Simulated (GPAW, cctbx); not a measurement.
# TlI: deformation density and structure factors from DFT

Aim: compute the bonding part of the density of TlI, find which reflections carry it, and see how it biases an ordinary refinement.

The structure was built from the caesium chloride structure type, with a starting volume within about 10 % of a database entry's, and then relaxed; it need not be the stable form. All numbers below are calculated.

## 1. Relax the structure

The density hangs on the geometry, so cell and atoms are relaxed first, with the symmetry held. The cutoff is set higher than for the density because stress converges slowly with plane waves.

Settings: GPAW 26.7.0, PBE, 570 eV, 4×4×4 k-points, Fermi–Dirac width 0.05 eV, BFGS to 0.03 eV/Å.

```text
cell
1.0
     4.318117992    0.000000000    0.000000000
     0.000000000    4.318117992    0.000000000
     0.000000000    0.000000000    4.318117992
Tl I
1 1
Direct
0.000000000 0.000000000 0.000000000
0.500000000 0.500000000 0.500000000
```

```console
$ OMP_NUM_THREADS=1 mpirun -n 4 gpaw python run.py > gpaw.log
```

```text
BFGS:    0       -5.227408        0.075631
BFGS:    1       -5.227616        0.069625
BFGS:    2       -5.228674        0.006147
cell  4.2888 4.2888 4.2888  90.00 90.00 90.00
volume 78.890 A^3, largest force 0.000 eV/A, largest stress 0.02 GPa
```

After 2 steps the volume has changed by -2.0 % and the energy by -0.001 eV; the largest stress left is 0.02 GPa. It took 8 s on 4 cores of Arm Neoverse V2 (shared host), peak memory 0.68 GiB.

Relaxed structure: Pm-3m (no. 221), a = 4.2888 Å, b = 4.2888 Å, c = 4.2888 Å, α = 90.00°, β = 90.00°, γ = 90.00°.

```csv
atom,mult.,x,y,z
Tl1,1,0,0,0
I1,1,1/2,1/2,1/2
```

## 2. The all-electron density

X-rays see the whole electron density, so the PAW density is rebuilt with its core regions. Subtracting spherical free atoms from the same code cancels the cores and leaves the deformation density Δρ, the part due to bonding.

Settings: PBE, 450 eV, 5×5×5 k-points, Fermi–Dirac width 0.05 eV; primitive cell of 2 atoms.

```console
$ OMP_NUM_THREADS=1 mpirun -n 4 gpaw python run.py > gpaw.log
```

```text
|iter:   1|       0s |   -5.378380 | -1.05 |       |
|iter:   2|       0s |   -5.343044 | -2.74 | -1.39 |
|iter:   3|       0s |   -5.206368 | -1.99 | -1.43 |
...
|iter:   6|       1s |   -5.207081c| -5.93 | -3.25 |
|iter:   7|       1s |   -5.207086c| -6.91 | -3.63 |
|iter:   8|       1s |   -5.207086c| -8.03c| -4.65c|
```

```text
grid (42, 42, 42)  electrons 134.000  moved by bonding 0.300 e
deformation density beyond 0.5 A of the nuclei: max 0.026, min -0.018 e/A^3
atom        x       y       z   Voronoi charge  moment
Tl1    0.0000  0.0000  0.0000      0.258       0.00
I 2    0.5000  0.5000  0.5000     -0.258       0.00
mean inner potential of superposed free atoms 14.225 V
total magnetic moment 0.000 muB
```

Deformation density in a plane through the shortest contact of the Tl atom at the origin, in 0.01 e/Å³ (clipped at ±99); x from -1.6 to 5.3 Å, y from 2.4 down to -2.4 Å:

```text
 -1  -1   0   0   1   2   2   1   1   1   0   0  -1  -1  -1  -1
 -1  -1  -1   0   1   1   1   1   0   0   0   0   0   0  -1  -1
 -1  -1  -1  -1   0   0   0   0   0   0   0   1   1   1   0   0
 -1  -1  -1  -1  -1  -1  -1   0   0   1   1   1   2   2   1   0
 -1  -1  -2   0   0  -1  -1   0   0   1   1   0   1   1   1   1
  0  -1   1  -1   0   0  -1   0   1   2   0   0   0   0   2   1
  0  -1   2   .   .   2  -1   0   1   2   0   .   .   0   2   1
  0  -1   1   0  -1   0  -1   0   1   2   0   0   0   0   2   1
  0  -1  -1   0   0  -2  -1  -1   1   1   1   1   0   1   1   1
  0  -1  -1  -1  -1  -1  -1  -1   0   1   2   2   1   1   1   0
  0   0   0   0  -1  -1  -1  -1  -1   0   1   1   1   0   0   0
  1   1   1   1   0  -1  -1  -1  -1  -1   0   0   0   0   0   0
  1   2   2   1   0   0  -1  -1  -1  -1  -1  -1  -1   0   1   1
```

Atoms in or within 0.15 Å of the plane: Tl (0.0, 0.0), I (3.7, 0.0) Å. Dots mark points within about 0.45 Å of a nucleus; large values next to them are atomic features.

I gains most (-0.26 e) and Tl loses most (+0.26 e), as electronegativity suggests. Such charges fall far short of formal ones, since overlapping free atoms already put density on their neighbours. Along the shortest contact from the Tl atom at the map's origin, Tl–I at 3.71 Å, Δρ is +0.01 e/Å³ at the midpoint and highest, +0.02, 0.61 Å from Tl (points within 0.5 Å of a nucleus left out): little piles up between the atoms. Point values carry grid noise of about 0.01 e/Å³. The run needed 8 iterations, 4.2 s.

## 3. From the density to structure factors

The Fourier components of Δρ, added to those of the free atoms, give the static X-ray structure factors; the Mott–Bethe relation turns them into the Fourier components V of the potential that fast electrons feel.

```text
static structure factors of the conventional cell: F in electrons, V (Mott-Bethe) in volts
   h  k  l      d  |F| table  |F| free   |F| DFT   change   |V| free  |V| DFT  change %
   0  1  0  4.2888    27.514    27.465    27.269   -0.196     0.572    0.782     36.6
   0  1  1  3.0326   116.380   116.386   116.417    0.031     9.412    9.396     -0.2
   1  1  1  2.4761    26.461    26.403    26.485    0.082     0.569    0.540     -5.1
   0  2  0  2.1444   106.445   106.440   106.389   -0.051     7.364    7.377      0.2
   0  2  1  1.9180    25.234    25.179    25.249    0.070     0.603    0.588     -2.5
   1  2  1  1.7509    99.459    99.435    99.443    0.008     6.157    6.155     -0.0
   0  2  2  1.5163    94.031    93.987    94.003    0.016     5.345    5.343     -0.0
   1  2  2  1.4296    23.101    23.081    23.084    0.003     0.584    0.584     -0.1
   0  3  0  1.4296    23.101    23.081    23.098    0.017     0.584    0.582     -0.3
   0  3  1  1.3562    89.563    89.510    89.509   -0.001     4.755    4.755      0.0
   1  3  1  1.2931    22.275    22.261    22.258   -0.002     0.558    0.558      0.0
   2  2  2  1.2381    85.753    85.704    85.707    0.003     4.301    4.301     -0.0
   0  3  2  1.1895    21.580    21.565    21.555   -0.009     0.529    0.530      0.1
   1  3  2  1.1462    82.433    82.397    82.399    0.002     3.939    3.939     -0.0
```

The largest X-ray change is -0.20 e on 010, 0.7 % of |F|. For electrons V goes as (Z − F)/g², so a change of F counts against Z − F, which is small at low angle and wherever the atoms' terms cancel: |V| of 010 moves by +36.6 % (0.57 to 0.78 V) against -0.7 % in |F|. The last three rows change by 0.01 e or less, against 0.20 e at the top: the effect is concentrated at low angle. The tabulated Hartree–Fock atoms differ from the free DFT atoms by up to 0.06 e, so the choice of reference atom matters too.

## 4. The functional ladder

The same geometry is run with other functionals, to see whether the bonding signal is larger than the spread between approximations. Free atoms are LDA for LDA and PBE otherwise, meta-GGAs and hybrids keep PBE cores; hybrids take a coarser mesh, so PBE is repeated on it.

| run | ΔF 010 (e) | ΔF 111 (e) | ΔF 021 (e) | q(I) (e) | moved (e) | time |
| --- | --- | --- | --- | --- | --- | --- |
| PBE | -0.196 | +0.082 | +0.070 | -0.258 | 0.300 | 4.2 s |
| LDA | -0.182 | +0.077 | +0.063 | -0.239 | 0.279 | 3.8 s |
| RPBE | -0.208 | +0.092 | +0.081 | -0.278 | 0.342 | 4.2 s |
| r2SCAN | -0.206 | +0.111 | +0.104 | -0.290 | 0.360 | 21 s |
| HSE06 3×3×3 | -0.213 | +0.109 | +0.106 | -0.292 | 0.370 | 2.7 min |
| PBE 3×3×3 | -0.198 | +0.076 | +0.071 | -0.257 | 0.300 | 3.7 s |
| PBE 300 eV | -0.199 | +0.077 | +0.068 | -0.256 | 0.297 | 3.9 s |
| PBE 650 eV | -0.196 | +0.082 | +0.071 | -0.258 | 0.307 | 5.2 s |
| PBE 2×2×2 | -0.263 | +0.074 | +0.093 | -0.329 | 0.390 | 3.6 s |
| PBE width 1.2 (unsound) | -0.037 | +0.008 | +0.023 | -0.048 | 0.091 | 4.1 s |

At the base's settings ΔF(010) spans -0.208 to -0.182 e, a spread of 13 % of the PBE value; over the three listed reflections the spread is at most 59 %, so the sign holds and the size hangs on the functional. Like for like on the coarse mesh, ΔF(010) goes from -0.198 e (PBE) to -0.213 e (HSE06), at 43 times the time; the mesh alone moves PBE by -0.002 e. The run marked unsound (smearing far too wide) misses ΔF(010) by 0.159 e. The hybrid runs use crystal symmetry and a single coarse mesh, with no separate check of either. Times are from shared hosts.

## 5. What a spherical-atom refinement makes of it

Routine crystallography fits spherical atoms. To see the bias, intensities are simulated from tabulated atoms plus the DFT change ΔF, so that bonding alone can misfit (3694 reflections of the full sphere, merged to the counts below, to 0.45 Å, 1 % proportional noise plus counting noise, assumed isotropic U as listed, Δρ smeared by the mean U) and refined with cctbx over different ranges.

| range | data | R1 | GooF | U Tl1 (true 0.0047) | U I1 (true 0.0055) | largest shift (Å) | Δρ max, min (e/Å³) |
| --- | --- | --- | --- | --- | --- | --- | --- |
| all data | 127 | 0.0017 | 1.00 | 0.0047 | 0.0055 | 0.0000 | 0.20, -0.17 |
| low resolution, d > 0.84 | 28 | 0.0012 | 0.81 | 0.0048 | 0.0056 | 0.0000 | 0.04, -0.06 |
| high order, d < 0.75 | 93 | 0.0018 | 1.00 | 0.0047 | 0.0055 | 0.0000 | 0.13, -0.18 |
| occupancies free, d > 0.7 | 42 | 0.0015 | 0.97 | 0.0047 | 0.0055 | 0.0000 | 0.10, -0.11 |

With all data GooF is 1.00, so at this noise the bonding hardly shows; the top residual peak lies 0.73 Å from Tl and 2.98 Å from I. No U is off by more than 3 s.u. at low resolution. Symmetry fixes every coordinate, so the shifts are zero by construction. With Tl1 held at 1 and the scale free, the other occupancies refine to I1 1.001(0.001), within three s.u. of full.

## 6. Answer

Bonding moves 0.30 e in the primitive cell of TlI and changes the structure factors of the conventional cell in the table above by at most 0.20 e (010, 0.7 %). The shortest bond, Tl–I, has Δρ = +0.01 e/Å³ at its midpoint. At the base's settings ΔF(010) spans -0.208 to -0.182 e, a spread of 13 % of the PBE value; over the three listed reflections the spread is at most 59 %, so the sign holds and the size hangs on the functional. With all data GooF is 1.00, so at this noise the bonding hardly shows. Limits: static density, frozen cores, no spin–orbit coupling.

[Outputs are excerpts: Python notices, other lines and further rows are left out; steps that failed or that the build refused (PBEsol, TPSS) are not shown.]

[Logs are printed without paths, hosts, clocks, repeated set-up lines and the standing remarks that a program may print on its own settings, such as how far it seeks lower states.]
